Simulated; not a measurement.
# Dielectric response of Li2O (111) films, part 3 of 4

Wanted: ε of antifluorite Li2O (111) by finite fields on slabs, and the band edges against the vacuum where run.

Plane-wave DFT, PBE, built-in PAW (set soft_1); PAW set soft_1 (the session's first sound run).

So far, gap on the k-mesh (eV): step 2 (relaxing the slab, 6 atoms, units 2) 2.88; step 7 (field on, atoms free, 6 atoms, field -0.05 V/Å) 2.86; step 9 (relaxation, 9 atoms, units 3) 2.97; step 10 (atoms held, 9 atoms, units 3, field 0.1 V/Å) 2.70; step 11 (single point, 9 atoms, units 3, field -0.1 V/Å) 2.70.

## 12. Response with the atoms held, 9 atoms, units 3

This step: plane-wave DFT, PBE, built-in PAW (set soft_1); response to a field along the normal, atoms held; PAW set soft_1.

Local field over the applied field, running mean. From the potentials at -0.1 and 0.1 V/Å; running mean over 2.667 Å, taken twice. Local field over applied field against z:

| z (Å) | local field over applied field |
| --- | --- |
| 5 | 0.988 |
| 6 | 0.943 |
| 7 | 0.809 |
| 8 | 0.583 |
| 9 | 0.378 |
| 10 | 0.295 |
| 11 | 0.308 |
| 12 | 0.325 |
| 13 | 0.322 |
| 14 | 0.299 |
| 15 | 0.309 |
| 16 | 0.434 |
| 17 | 0.664 |
| 18 | 0.865 |
| 19 | 0.965 |
| 20 | 0.993 |

The induced dipole is that of a conductor 6.52 Å thick.

## 13. Field on, atoms free, 9 atoms, units 3, field 0.05 V/Å

This step: plane-wave DFT, PBE, built-in PAW (set soft_1); PAW set soft_1.

The same pair of relaxations in the field for this thickness.

Contents of input.yaml:

```yaml
crystal:
  lattice:
    - [3.2668333279, -2.9e-09, 0.0]
    - [-1.6334166614, 2.8291606533, 0.0]
    - [0.0, 0.0, 24.6683956091]
  atoms:
    - { symbol: Li, position: [0.6666666667, 0.3333333333, 0.3662192438] }
    - { symbol: O, position: [0.3333333333, 0.6666666667, 0.3913213533] }
    - { symbol: Li, position: [0.0, 0.0, 0.4186758182] }
    - { symbol: Li, position: [0.3333333333, 0.6666666667, 0.4729608108] }
    - { symbol: O, position: [0.0, 0.0, 0.5000000011] }
    - { symbol: Li, position: [0.6666666667, 0.3333333333, 0.5270391914] }
    - { symbol: Li, position: [0.0, 0.0, 0.5813241821] }
    - { symbol: O, position: [0.6666666667, 0.3333333333, 0.6086786454] }
    - { symbol: Li, position: [0.3333333333, 0.6666666667, 0.6337807539] }
kpoints:
  mp_grid: { grid: [12, 12, 1] }
hamiltonian:
  xc: pbe
  pseudopotentials: { kind: paw, paw: { folder: soft_1 } }
scf:
  occupations: { method: fixed }
  convergence: { dr2_threshold: 1.0e-10 }
efield:
  axis: 3
  dipole_correction: true
  ramp_position: 0.97
  ramp_width: 0.06
  amplitude: 0.05
relax:
  f_tol: 0.0006
  max_steps: 70
output:
  write_potential: true
  write_density: true
  volumetric_format: npy
```

Started as:

```bash
$ dft run input.yaml --threads 4 --pin off --max-ram 8192MiB --backend cpu --events-out ev --progress --plain --runs-dir out
```

Numbers of over 12 decimals in the logs are rounded to 6 here.

The program printed:

```text
[...]
Crystal: 9 atoms, lattice volume = 227.995 Å³
Basis set: ecut = 420 eV, 4547 PW (Γ), exchange–correlation on 48×48×360 points (8 copies of the dense FFT grid, shifted against one another)
Bands: 27, of which v1, the nominal top of the filled ones, is band 18 counted from 1 (17 counted from 0)
Symmetry: 6 space group operations
k-points: 19 of 144 (time reversal used)
[...]
- { symbol: O, position: [0.333333, 0.666667, 0.391245] }
    - { symbol: Li, position: [0, 0, 0.418687] }
    - { symbol: Li, position: [0.333333, 0.666667, 0.472982] }
    - { symbol: O, position: [0, 0, 0.499927] }
    - { symbol: Li, position: [0.666667, 0.333333, 0.527066] }
    - { symbol: Li, position: [0, 0, 0.581347] }
    - { symbol: O, position: [0.666667, 0.333333, 0.608614] }
    - { symbol: Li, position: [0.333333, 0.666667, 0.633855] }
[key lines of the parts left out:]
SCF converged after 5 iterations
Free energy (F): -2938.988626 eV
Fermi energy:    -1.724535 eV
Dipole field:    D = 0.016767 V/Å  (p = 0.021126 e·Å, saw-weighted, corrected)
```

It took 9.3 s on 4 threads of Arm Neoverse V1, shared host; peak memory 0.5 GiB; 36 s of CPU time.

Hardly anything moved in the relaxation; the energy changed by under 0.2 meV an atom.

The relaxation took 4 steps and lowered the energy by 1.1e-4 eV; the largest force on the free atoms ends at 2.0e-4 eV/Å.

The dipole is 0.0211 e·Å, and the gap on the mesh 2.912 eV.

## 14. Relaxing in the field, 9 atoms, units 3, field -0.05 V/Å

The opposite sign, again from the field-free geometry; the difference of the two cancels what relaxes without a field.

input.yaml, as its differences from that of step 13:

```diff
@@ -28,3 +28,3 @@
   ramp_width: 0.06
-  amplitude: 0.05
+  amplitude: -0.05
 relax:
```

The program printed:

```text
[...]
Crystal: 9 atoms, lattice volume = 227.995 Å³
Basis set: ecut = 420 eV, 4547 PW (Γ), exchange–correlation on 48×48×360 points (8 copies of the dense FFT grid, shifted against one another)
Bands: 27, of which v1, the nominal top of the filled ones, is band 18 counted from 1 (17 counted from 0)
Symmetry: 6 space group operations
k-points: 19 of 144 (time reversal used)
[...]
- { symbol: O, position: [0.333333, 0.666667, 0.391386] }
    - { symbol: Li, position: [0, 0, 0.418653] }
    - { symbol: Li, position: [0.333333, 0.666667, 0.472934] }
    - { symbol: O, position: [0, 0, 0.500073] }
    - { symbol: Li, position: [0.666667, 0.333333, 0.527018] }
    - { symbol: Li, position: [0, 0, 0.581313] }
    - { symbol: O, position: [0.666667, 0.333333, 0.608755] }
    - { symbol: Li, position: [0.333333, 0.666667, 0.633722] }
[key lines of the parts left out:]
SCF converged after 5 iterations
Free energy (F): -2938.988626 eV
Fermi energy:    -1.724535 eV
Dipole field:    D = -0.016767 V/Å  (p = -0.021126 e·Å, saw-weighted, corrected)
```

Elapsed: 9.3 s, on 4 threads; peak memory 0.5 GiB; 35 s of CPU time.

No atom moved by 0.005 Å in the relaxation.

The relaxation took 4 steps and lowered the energy by 1.1e-4 eV; the largest force on the free atoms ends at 2.0e-4 eV/Å.

The dipole is -0.0211 e·Å, and the gap on the mesh 2.912 eV.

## 15. Response with the atoms relaxed, 9 atoms, units 3

This step: plane-wave DFT, PBE, built-in PAW (set soft_1); response to a field along the normal, atoms relaxed; PAW set soft_1.

Local field over the applied field, running mean. From the potentials at -0.05 and 0.05 V/Å; running mean over 2.667 Å, taken twice. The local field over applied field by z:

| z (Å) | local field over applied field |
| --- | --- |
| 4.5 | 0.996 |
| 5.0 | 0.990 |
| 5.5 | 0.979 |
| 6.0 | 0.957 |
| 6.5 | 0.884 |
| 7.0 | 0.752 |
| 7.5 | 0.632 |
| 8.0 | 0.482 |
| 8.5 | 0.313 |
| 9.0 | 0.178 |
| 9.5 | 0.139 |
| 10.0 | 0.110 |
| 10.5 | 0.0904 |
| 11.0 | 0.107 |
| 11.5 | 0.128 |
| 12.0 | 0.136 |
| 12.5 | 0.136 |
| 13.0 | 0.133 |
| 13.5 | 0.114 |
| 14.0 | 0.0943 |
| 14.5 | 0.0980 |
| 15.0 | 0.132 |
| 15.5 | 0.157 |
| 16.0 | 0.259 |
| 16.5 | 0.425 |
| 17.0 | 0.588 |
| 17.5 | 0.710 |
| 18.0 | 0.841 |
| 18.5 | 0.943 |
| 19.0 | 0.973 |
| 19.5 | 0.987 |
| 20.0 | 0.995 |
| 20.5 | 0.998 |

The induced dipole is that of a conductor 8.27 Å thick.

## 16. Relaxation, 15 atoms, units 5

This step: plane-wave DFT, PBE, built-in PAW (set soft_1); PAW set soft_1.

System of this step: Li2O (111), 5 units. The cell holds 15 atoms: 10 Li and 5 O. Its edges and angles: a = 3.267 Å, b = 3.267 Å, c = 30.003 Å, α = 90.0°, β = 90.0°, γ = 120.0°. It derives from Li2O (antifluorite Li2O). Vacuum lies along c.

The next thickness, treated alike, so that differences show the interior and the faces cancel.

Contents of input.yaml:

```yaml
crystal:
  lattice:
    - [3.26683333, 0.0, 0.0]
    - [-1.63341666, 2.82916065, 0.0]
    - [0.0, 0.0, 30.0031120965]
  atoms:
    - { symbol: Li, position: [0.66666667, 0.33333333, 0.2999688823] }
    - { symbol: O, position: [0.33333333, 0.66666667, 0.322194562] }
    - { symbol: Li, position: [0.0, 0.0, 0.3444202418] }
    - { symbol: Li, position: [0.33333333, 0.66666667, 0.3888716013] }
    - { symbol: O, position: [0.0, 0.0, 0.411097281] }
    - { symbol: Li, position: [0.66666667, 0.33333333, 0.4333229608] }
    - { symbol: Li, position: [0.0, 0.0, 0.4777743203] }
    - { symbol: O, position: [0.66666667, 0.33333333, 0.5] }
    - { symbol: Li, position: [0.33333333, 0.66666667, 0.5222256797] }
    - { symbol: Li, position: [0.66666667, 0.33333333, 0.5666770392] }
    - { symbol: O, position: [0.33333333, 0.66666667, 0.588902719] }
    - { symbol: Li, position: [0.0, 0.0, 0.6111283987] }
    - { symbol: Li, position: [0.33333333, 0.66666667, 0.6555797582] }
    - { symbol: O, position: [0.0, 0.0, 0.677805438] }
    - { symbol: Li, position: [0.66666667, 0.33333333, 0.7000311177] }
kpoints:
  mp_grid: { grid: [12, 12, 1] }
hamiltonian:
  xc: pbe
  pseudopotentials: { kind: paw, paw: { folder: soft_1 } }
scf:
  occupations: { method: fixed }
  convergence: { dr2_threshold: 1.0e-09 }
efield:
  axis: 3
  dipole_correction: true
  ramp_position: 0.97
  ramp_width: 0.06
relax:
  f_tol: 0.003
  max_steps: 100
output:
  eigenvalues: true
  dos: { projected: true, e_range: [-7, 7] }
  write_potential: true
  write_density: true
  volumetric_format: npy
checkpoint:
  write: rel5.run
  compress: false
  write_wavefunctions: false
```

The program printed:

```text
[...]
Crystal: 15 atoms, lattice volume = 277.301 Å³
Basis set: ecut = 420 eV, 5537 PW (Γ), exchange–correlation on 48×48×432 points (8 copies of the dense FFT grid, shifted against one another)
Bands: 45, of which v1, the nominal top of the filled ones, is band 30 counted from 1 (29 counted from 0)
Symmetry: 6 space group operations
[...]
- { symbol: Li, position: [0.666667, 0.333333, 0.566798] }
    - { symbol: O, position: [0.333333, 0.666667, 0.589038] }
    - { symbol: Li, position: [0, -1.1365375707445565e-19, 0.611273] }
    - { symbol: Li, position: [0.333333, 0.666667, 0.655885] }
    - { symbol: O, position: [1.1261961157128758e-19, -4.504784473202374e-19, 0.678379] }
    - { symbol: Li, position: [0.666667, 0.333333, 0.699019] }
[key lines of the parts left out:]
SCF converged after 8 iterations
Free energy (F): -4898.724540 eV
Fermi energy:    -0.908863 eV
Dipole field:    D = 0.000000 V/Å  (p = 0.000000 e·Å, saw-weighted, corrected)
Work function:   Φ+ = 3.9456 eV   Φ− = 3.9456 eV
```

Run time: 35 s. Hardware: 4 threads; peak memory 0.7 GiB; 2.3 min of CPU time.

Relaxation path:

| step | energy less that of the first step (eV) | largest force component (eV/Å) |
| --- | --- | --- |
| 1 | 0.0000 | 0.2432 |
| 2 | -0.0092 | 0.0766 |
| 3 | -0.0106 | 0.0155 |
| 4 | -0.0107 | 0.0030 |

The run keeps the 6 symmetry operations that it works with, so distortions that break them were not tested.

The atoms that moved most (Å):

| atom | dx | dy | dz | length |
| --- | --- | --- | --- | --- |
| Li1 | 0.000 | 0.000 | 0.030 | 0.030 |
| Li15 | 0.000 | 0.000 | -0.030 | 0.030 |
| O14 | 0.000 | 0.000 | 0.017 | 0.017 |
| O2 | 0.000 | 0.000 | -0.017 | 0.017 |
| Li3 | 0.000 | 0.000 | -0.009 | 0.009 |
| Li13 | 0.000 | 0.000 | 0.009 | 0.009 |

Running mean over 2.667 Å of the planar mean; the ramp of the sawtooth is left out. The electron's electrostatic potential energy less the highest filled level by z:

z (Å), electron's electrostatic potential energy less the highest filled level (eV) and a bar from the least value:
```
      3.5       3.95 ##############################
      4.0       3.95 ##############################
      4.5       3.95 ##############################
      5.0       3.94 ##############################
      5.5       3.94 ##############################
      6.0       3.93 ##############################
      6.5       3.90 ##############################
      7.0       3.78 #############################
      7.5       3.30 ###########################
      8.0       2.11 ####################
      8.5       0.55 ############
      9.0      -0.77 #####
      9.5      -1.50 ##
     10.0      -1.76 
     10.5      -1.81 
     11.0      -1.76 
     11.5      -1.75 
     12.0      -1.76 
     12.5      -1.77 
     13.0      -1.77 
     13.5      -1.76 
     14.0      -1.76 
     14.5      -1.77 
     15.0      -1.77 
     15.5      -1.77 
     16.0      -1.76 
     16.5      -1.76 
     17.0      -1.77 
     17.5      -1.77 
     18.0      -1.76 
     18.5      -1.75 
     19.0      -1.76 
     19.5      -1.81 
     20.0      -1.76 
     20.5      -1.50 ##
     21.0      -0.78 #####
     21.5       0.54 ############
     22.0       2.10 ####################
     22.5       3.29 ###########################
     23.0       3.78 #############################
     23.5       3.90 ##############################
     24.0       3.93 ##############################
     24.5       3.94 ##############################
     25.0       3.94 ##############################
     25.5       3.95 ##############################
     26.0       3.95 ##############################
     26.5       3.95 ##############################
```

The relaxation took 4 steps and lowered the energy by 0.011 eV; the largest force on the free atoms ends at 0.0030 eV/Å.

The gap is 3.00 eV, with the valence edge 3.95 eV and the conduction edge 0.94 eV under the upper vacuum level.

## 17. Single point, 15 atoms, units 5, field 0.1 V/Å

Contents of input.yaml:

```yaml
crystal:
  lattice:
    - [3.2668333279, -2.9e-09, 0.0]
    - [-1.6334166614, 2.8291606533, 0.0]
    - [0.0, 0.0, 30.0031120965]
  atoms:
    - { symbol: Li, position: [0.6666666667, 0.3333333333, 0.3009812495] }
    - { symbol: O, position: [0.3333333333, 0.6666666667, 0.321620649] }
    - { symbol: Li, position: [0.0, 0.0, 0.3441146097] }
    - { symbol: Li, position: [0.3333333333, 0.6666666667, 0.3887268052] }
    - { symbol: O, position: [0.0, 0.0, 0.4109617954] }
    - { symbol: Li, position: [0.6666666667, 0.3333333333, 0.4332021217] }
    - { symbol: Li, position: [0.0, 0.0, 0.4777472053] }
    - { symbol: O, position: [0.6666666667, 0.3333333333, 0.4999999999] }
    - { symbol: Li, position: [0.3333333333, 0.6666666667, 0.5222527944] }
    - { symbol: Li, position: [0.6666666667, 0.3333333333, 0.5667978782] }
    - { symbol: O, position: [0.3333333333, 0.6666666667, 0.5890382046] }
    - { symbol: Li, position: [0.0, 0.0, 0.6112731946] }
    - { symbol: Li, position: [0.3333333333, 0.6666666667, 0.6558853903] }
    - { symbol: O, position: [0.0, 0.0, 0.6783793514] }
    - { symbol: Li, position: [0.6666666667, 0.3333333333, 0.6990187509] }
kpoints:
  mp_grid: { grid: [12, 12, 1] }
hamiltonian:
  xc: pbe
  pseudopotentials: { kind: paw, paw: { folder: soft_1 } }
scf:
  occupations: { method: fixed }
  convergence: { dr2_threshold: 1.0e-10 }
efield:
  axis: 3
  dipole_correction: true
  ramp_position: 0.965
  ramp_width: 0.07
  amplitude: 0.1
output:
  write_potential: true
  write_density: true
  volumetric_format: npy
```

The program printed:

```text
[...]
Crystal: 15 atoms, lattice volume = 277.301 Å³
Basis set: ecut = 420 eV, 5537 PW (Γ)
Bands: 45, of which v1, the nominal top of the filled ones, is band 30 counted from 1 (29 counted from 0)
Symmetry: 6 space group operations
k-points: 19 of 144 (time reversal used)
[...]
k-point 0: bands = [... 26 lower, -0.9884, -0.9884, -0.7823, -0.7823, 1.7448, 2.4359, 2.8149, 3.9061, ... 11 higher]
  k-point 1: bands = [... 26 lower, -1.0872, -1.0266, -0.9151, -0.8213, 1.8645, 2.5550, 2.9432, 4.0353, ... 11 higher]
  k-point 2: bands = [... 26 lower, -1.2780, -1.1331, -1.0812, -0.9270, 2.2183, 2.9042, 3.3251, 4.4169, ... 11 higher]
  k-point 18: bands = [... 26 lower, -1.8247, -1.8172, -1.7295, -1.3932, 6.1811, 6.4686, 6.4969, 6.5562, ... 11 higher]
[key lines of the parts left out:]
SCF converged after 14 iterations
Free energy (F): -4898.727193 eV
Fermi energy:    -0.782333 eV
Dipole field:    D = 0.033442 V/Å  (p = 0.051249 e·Å, saw-weighted, corrected)
```

The job ended after 11 s (4 threads; peak memory 0.69 GiB).

The dipole is 0.0512 e·Å, and the gap on the mesh 2.527 eV.

## 18. Single point, 15 atoms, units 5, field -0.1 V/Å

input.yaml, as its differences from that of step 17:

```diff
@@ -34,3 +34,3 @@
   ramp_width: 0.07
-  amplitude: 0.1
+  amplitude: -0.1
 output:
```

The program printed:

```text
[...]
Crystal: 15 atoms, lattice volume = 277.301 Å³
Basis set: ecut = 420 eV, 5537 PW (Γ)
Bands: 45, of which v1, the nominal top of the filled ones, is band 30 counted from 1 (29 counted from 0)
Symmetry: 6 space group operations
k-points: 19 of 144 (time reversal used)
[...]
k-point 0: bands = [... 26 lower, -0.9884, -0.9884, -0.7823, -0.7823, 1.7448, 2.4359, 2.8149, 3.9061, ... 11 higher]
  k-point 1: bands = [... 26 lower, -1.0872, -1.0266, -0.9151, -0.8213, 1.8645, 2.5550, 2.9432, 4.0353, ... 11 higher]
  k-point 2: bands = [... 26 lower, -1.2780, -1.1331, -1.0812, -0.9270, 2.2183, 2.9042, 3.3251, 4.4169, ... 11 higher]
  k-point 18: bands = [... 26 lower, -1.8247, -1.8172, -1.7295, -1.3932, 6.1811, 6.4686, 6.4969, 6.5562, ... 11 higher]
[key lines of the parts left out:]
SCF converged after 14 iterations
Free energy (F): -4898.727193 eV
Fermi energy:    -0.782333 eV
Dipole field:    D = -0.033442 V/Å  (p = -0.051249 e·Å, saw-weighted, corrected)
```

Run time: 11 s. Hardware: 4 threads; peak memory 0.69 GiB.

The dipole is -0.0512 e·Å, and the gap on the mesh 2.527 eV.

## 19. Response with the atoms held, 15 atoms, units 5

This step: plane-wave DFT, PBE, built-in PAW (set soft_1); response to a field along the normal, atoms held; PAW set soft_1.

Local field over the applied field, running mean. From the potentials at -0.1 and 0.1 V/Å; running mean over 2.667 Å, taken twice. Local field over applied field against z:

z (Å), local field over applied field and a bar from the least value:
```
        5      0.988 ##############################
        6      0.943 ############################
        7      0.808 ######################
        8      0.582 ############
        9      0.378 ####
       10      0.295 
       11      0.310 #
       12      0.331 ##
       13      0.339 ##
       14      0.342 ##
       15      0.342 ##
       16      0.342 ##
       17      0.339 ##
       18      0.331 ##
       19      0.310 #
       20      0.295 
       21      0.377 ####
       22      0.581 ############
       23      0.807 ######################
       24      0.943 ############################
       25      0.988 ##############################
```

The induced dipole is that of a conductor 10.03 Å thick.

## 20. Field on, atoms free, 15 atoms, units 5, field 0.05 V/Å

This step: plane-wave DFT, PBE, built-in PAW (set soft_1); PAW set soft_1.

The same pair of relaxations in the field for this thickness.

input.yaml, as its differences from that of step 18:

```diff
@@ -32,5 +32,8 @@
   dipole_correction: true
-  ramp_position: 0.965
-  ramp_width: 0.07
-  amplitude: -0.1
+  ramp_position: 0.97
+  ramp_width: 0.06
+  amplitude: 0.05
+relax:
+  f_tol: 0.0006
+  max_steps: 70
 output:
```

The program printed:

```text
[...]
Crystal: 15 atoms, lattice volume = 277.301 Å³
Basis set: ecut = 420 eV, 5537 PW (Γ), exchange–correlation on 48×48×432 points (8 copies of the dense FFT grid, shifted against one another)
Bands: 45, of which v1, the nominal top of the filled ones, is band 30 counted from 1 (29 counted from 0)
Symmetry: 6 space group operations
k-points: 19 of 144 (time reversal used)
[...]
- { symbol: O, position: [0.666667, 0.333333, 0.499942] }
    - { symbol: Li, position: [0.333333, 0.666667, 0.522281] }
    - { symbol: Li, position: [0.666667, 0.333333, 0.566822] }
    - { symbol: O, position: [0.333333, 0.666667, 0.588990] }
    - { symbol: Li, position: [0, 0, 0.611322] }
    - { symbol: Li, position: [0.333333, 0.666667, 0.655935] }
    - { symbol: O, position: [0, 0, 0.678358] }
    - { symbol: Li, position: [0.666667, 0.333333, 0.699112] }
[key lines of the parts left out:]
SCF converged after 5 iterations
Free energy (F): -4898.725369 eV
Fermi energy:    -0.896764 eV
Dipole field:    D = 0.021563 V/Å  (p = 0.033045 e·Å, saw-weighted, corrected)
```

It took 21 s on 4 threads; peak memory 0.65 GiB.

The relaxation took 4 steps and lowered the energy by 1.9e-4 eV; the largest force on the free atoms ends at 4.2e-4 eV/Å.

The dipole is 0.0330 e·Å, and the gap on the mesh 2.896 eV.

## 21. Relaxing in the field, 15 atoms, units 5, field -0.05 V/Å

The opposite sign, again from the field-free geometry; the difference of the two cancels what relaxes without a field.

input.yaml, as its differences from that of step 20:

```diff
@@ -34,3 +34,3 @@
   ramp_width: 0.06
-  amplitude: 0.05
+  amplitude: -0.05
 relax:
```

The program printed:

```text
[...]
Crystal: 15 atoms, lattice volume = 277.301 Å³
Basis set: ecut = 420 eV, 5537 PW (Γ), exchange–correlation on 48×48×432 points (8 copies of the dense FFT grid, shifted against one another)
Bands: 45, of which v1, the nominal top of the filled ones, is band 30 counted from 1 (29 counted from 0)
Symmetry: 6 space group operations
k-points: 19 of 144 (time reversal used)
[...]
- { symbol: O, position: [0.666667, 0.333333, 0.500058] }
    - { symbol: Li, position: [0.333333, 0.666667, 0.522238] }
    - { symbol: Li, position: [0.666667, 0.333333, 0.566780] }
    - { symbol: O, position: [0.333333, 0.666667, 0.589104] }
    - { symbol: Li, position: [0, 0, 0.611276] }
    - { symbol: Li, position: [0.333333, 0.666667, 0.655900] }
    - { symbol: O, position: [0, 0, 0.678468] }
    - { symbol: Li, position: [0.666667, 0.333333, 0.698996] }
[key lines of the parts left out:]
SCF converged after 5 iterations
Free energy (F): -4898.725369 eV
Fermi energy:    -0.896765 eV
Dipole field:    D = -0.021563 V/Å  (p = -0.033044 e·Å, saw-weighted, corrected)
```

It took 21 s on 4 threads; peak memory 0.65 GiB.

The relaxation took 4 steps and lowered the energy by 1.9e-4 eV; the largest force on the free atoms ends at 4.2e-4 eV/Å.

The dipole is -0.0330 e·Å, and the gap on the mesh 2.896 eV.

(Continued in part 4 of 4.)

[Logs are printed without paths, hosts, clocks, repeated set-up lines and the standing remarks that a program may print on its own settings, such as how far it seeks lower states.]

[Hosts, paths, dates, database ids (printed as entryN), source tags and the programs' standing remarks are cut or masked in the printed files.]

[Maps of the electrostatic potential energy from the program leave out the sawtooth potential of an applied field or a dipole correction, so their vacuum need not be flat; planar profiles and work functions include it.]
